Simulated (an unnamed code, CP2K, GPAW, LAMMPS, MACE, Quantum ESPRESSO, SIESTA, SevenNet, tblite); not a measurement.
# Running glassy 52SiO2-24B2O3-12Na2O-12CaO (mol %) (84 atoms) with GPAW, part 2 of 2

Aim: run glassy 52SiO2-24B2O3-12Na2O-12CaO (mol %) (84 atoms) in GPAW and see how near its forces come to a plane-wave reference.

Program: GPAW 26.7.0; the method stands at each step. Banners, paths, timers and routine set-up lines are dropped from the logs unmarked, and long logs keep their key lines alone; longer cuts are marked.

So far. Step 3 (PBE, LCAO sz(dzp), h 0.18 Å): Against the first run (26 %), the force difference from the reference is 92 %, with 381 basis functions against 1164: the smaller basis costs accuracy. Step 4 (PBE, LCAO dzp, h 0.18 Å, other mixer settings): Against the first run (26 %), the force difference from the reference is 26 %: another solver or mixer reaches the same state.

**5. PBE, LCAO szp(dzp), h 0.18 Å**

Method: Kohn-Sham DFT, PBE, PAW, atomic orbitals (szp(dzp)).

Contents of run.py:

```python
import numpy as np
from ase.io import read
from gpaw import GPAW, FermiDirac

atoms = read("structure.xyz")
atoms.calc = GPAW(
    mode="lcao",
    basis="szp(dzp)",
    h=0.18,
    xc="PBE",
    kpts={"size": (1, 1, 1), "gamma": True},
    occupations=FermiDirac(0.05),
    maxiter=200,
    symmetry={"point_group": False},
    txt="gpaw.txt",
)
energy = atoms.get_potential_energy(force_consistent=True)
forces = atoms.get_forces()
print(f"energy {energy:.6f} eV")
print("forces (eV/A)")
for i, (a, f) in enumerate(zip(atoms, forces)):
    print(f"{i:4d} {a.symbol:2s} {f[0]:10.5f} {f[1]:10.5f} {f[2]:10.5f}")
print(f"Fermi level {atoms.calc.get_fermi_level():.4f} eV")
for k in range(len(atoms.calc.get_ibz_k_points())):
    for s in range(atoms.calc.get_number_of_spins()):
        e = atoms.calc.get_eigenvalues(kpt=k, spin=s)
        n = np.searchsorted(e, atoms.calc.get_fermi_level())
        print(f"k {k} spin {s} levels about the Fermi level:", np.round(e[max(n - 6, 0):n], 4).tolist(), "|", np.round(e[n:n + 6], 4).tolist())
```

Contents of structure.xyz:

```xyz
84
Lattice="9.90728 0.00000 0.00000 0.00000 9.90728 0.00000 0.00000 0.00000 9.90728" Properties=species:S:1:pos:R:3 pbc="T T T"
[... 84 atom lines left out: the same atoms as in the first run ...]
```

On the command line:

```console
OMP_NUM_THREADS=1 python run.py > output.txt
```

The log of the run:

```text
energy -555.973463 eV
forces (eV/A)
   0 Si   -0.69858   -2.73565    0.20727
   1 Si   -1.94194    3.18882   -0.09618
   2 Si    0.10613   -2.15078    2.48977
   3 Si    3.95889   -2.16138   -3.31717
   4 Si   -3.07216    1.55010    1.85483
   5 Si    0.41453   -1.76226   -1.75815
   6 Si   -0.01182   -1.26352    2.32131
   7 Si   -0.08198   -0.20332    1.66096
   8 Si   -1.26776   -1.29424   -3.30254
   9 Si   -0.59788    0.30620   -1.66081
  10 Si   -0.24617    3.26695    1.45965
  11 Si    0.16835    0.53948   -1.45145
[...]
79 O     3.73148    0.86587   -1.23497
  80 O    -0.39055    0.44816   -1.67894
  81 O     0.98639    0.03263    0.12229
  82 O     1.39626    0.90380    0.93010
  83 O    -0.19954   -0.69672    1.39621
Fermi level 5.3228 eV
k 0 spin 0 levels about the Fermi level: [2.9522, 3.1198, 3.1546, 3.3169, 3.3749, 3.6734] | [6.7611, 7.3832, 7.7524, 8.0114, 8.136, 8.2674]
```

gpaw.txt:

```text
Input parameters:
  mode=LCAO(),
  basis={'default': 'szp(dzp)'},
  h=0.18,
  kpts=MonkhorstPack(size=(1, 1, 1), gamma=True),
  maxiter=200,
  occupations=Occupations(name='fermi-dirac', width=0.05, fixmagmom=False),
  symmetry=Symmetry(point_group=False),
  xc=XC(name='PBE')
[... lines left out ...]
  Fermi-Dirac:
[... lines left out ...]
convergence criteria:
- Maximum [total energy] change in last 3 cyles: 0.0005 eV / valence electron
[... lines left out ...]
Converged in 10 steps
[... lines left out ...]
  Free energy:    -555.973463
[... lines left out ...]
Fermi level: 5.323
[... lines left out ...]
|          0 |       -36.335 |     2.000 |
|        ... |               |           |
|        222 |         2.882 |     2.000 |
|        223 |         2.915 |     2.000 |
[...]
|        237 |         8.491 |     0.000 |
|        ... |               |           |
|        279 |        11.849 |     0.000 |
Gap: 3.088 eV
Transition (v -> c):
  (s=0, k=0, n=229, [0.00, 0.00, 0.00]) -> (s=0, k=0, n=230, [0.00, 0.00, 0.00])
No difference between direct/indirect transitions
```

Numbers from this run, and their distance from the reference:

```yaml
r_m_s_force_component: 1.396 eV/Å
r_m_s_difference_of_force_components: 463.8 meV/Å
longest_difference_of_force_vectors: 1788 meV/Å
force_difference_over_r_m_s_force: 40.21 %
slope_of_forces_against_the_reference_s: 1.151
correlation_of_force_components: 0.9514
spacing_of_highest_filled_and_lowest_empty_level: 3.088 eV
gap_difference: -0.1981 eV
```

This is a coarse setting, run to see what it loses.

Against the first run (26 %), the force difference from the reference is 40 %, with 783 basis functions against 1164: the smaller basis costs accuracy.

**6. The ladder**

Differences are against the plane-wave reference, forces as r.m.s. over components; share is that over the reference's r.m.s. force, slope the least-squares factor from reference forces to these. Total energies of different programs have different zeros and aren't compared.

```tsv
run	Δ force, r.m.s. (meV/Å)	share (%)	slope	Δ gap (eV)	cores
reference	-	-	-	-	4
GPAW PBE, LCAO dzp, h 0.18 Å	294	25.5	1.074	-0.0615	1
GPAW PBE, LCAO sz(dzp), h 0.18 Å (coarse)	1057	91.6	1.105	-0.397	1
GPAW PBE, LCAO dzp, h 0.18 Å, other mixer settings	295	25.6	1.074	-0.062	2
GPAW PBE, LCAO szp(dzp), h 0.18 Å (coarse)	464	40.2	1.151	-0.198	1
```

Rows marked coarse were listed beforehand as settings not expected to be converged; some can still land near the reference.

Within one program, basis, potentials and functional, energies share a zero. Each run against its twin at the usual cutoff or grid and solver:

```tsv
run	twin	Δ energy (meV/atom)	Δ force, r.m.s. (meV/Å)
GPAW PBE, LCAO dzp, h 0.18 Å, other mixer settings	LCAO dzp, h 0.18 Å	0	1.00
```

**7. What came out**

```yaml
nearest_in_forces: a tie at 26 % of 2 runs: GPAW PBE, LCAO dzp, h 0.18 Å; GPAW PBE, LCAO dzp, h 0.18 Å, other mixer settings
```

The PBE runs in local orbitals, coarse settings apart, differ by 26 % in each run; basis, grid and potentials can all enter. Runs with settings chosen to be coarse differ by 40 % (GPAW PBE, LCAO szp(dzp), h 0.18 Å) to 92 % (GPAW PBE, LCAO sz(dzp), h 0.18 Å), their programs' other errors included. At the same functional, gaps differ from the reference's 3.29 eV by between -0.40 and -0.06 eV. The potentials hold different valence shells: 472 electrons in the reference, 460 in GPAW; this bears on differences. The quench rate of 50 K/ps is many orders above laboratory rates, so the cell is likely richer in defects and strain than a real sample. The network of bonds at the start is that of the classical potential that made the cell, and needn't be the one that DFT or experiment would give. The electronic-structure runs sample only Γ, in a cell whose shortest periodic width is 10 Å.

[Also dropped from logs without a mark: logging warnings of Python, and SIESTA's first energy breakdown and zero terms.]

[Logs are printed without paths, hosts, clocks, repeated set-up lines and the standing remarks that a program may print on its own settings, such as how far it seeks lower states.]

[Hosts, paths, dates, database ids (printed as entryN), source tags and the programs' standing remarks are cut or masked in the printed files.]

[This study's Quantum ESPRESSO runs used version 7.5.]
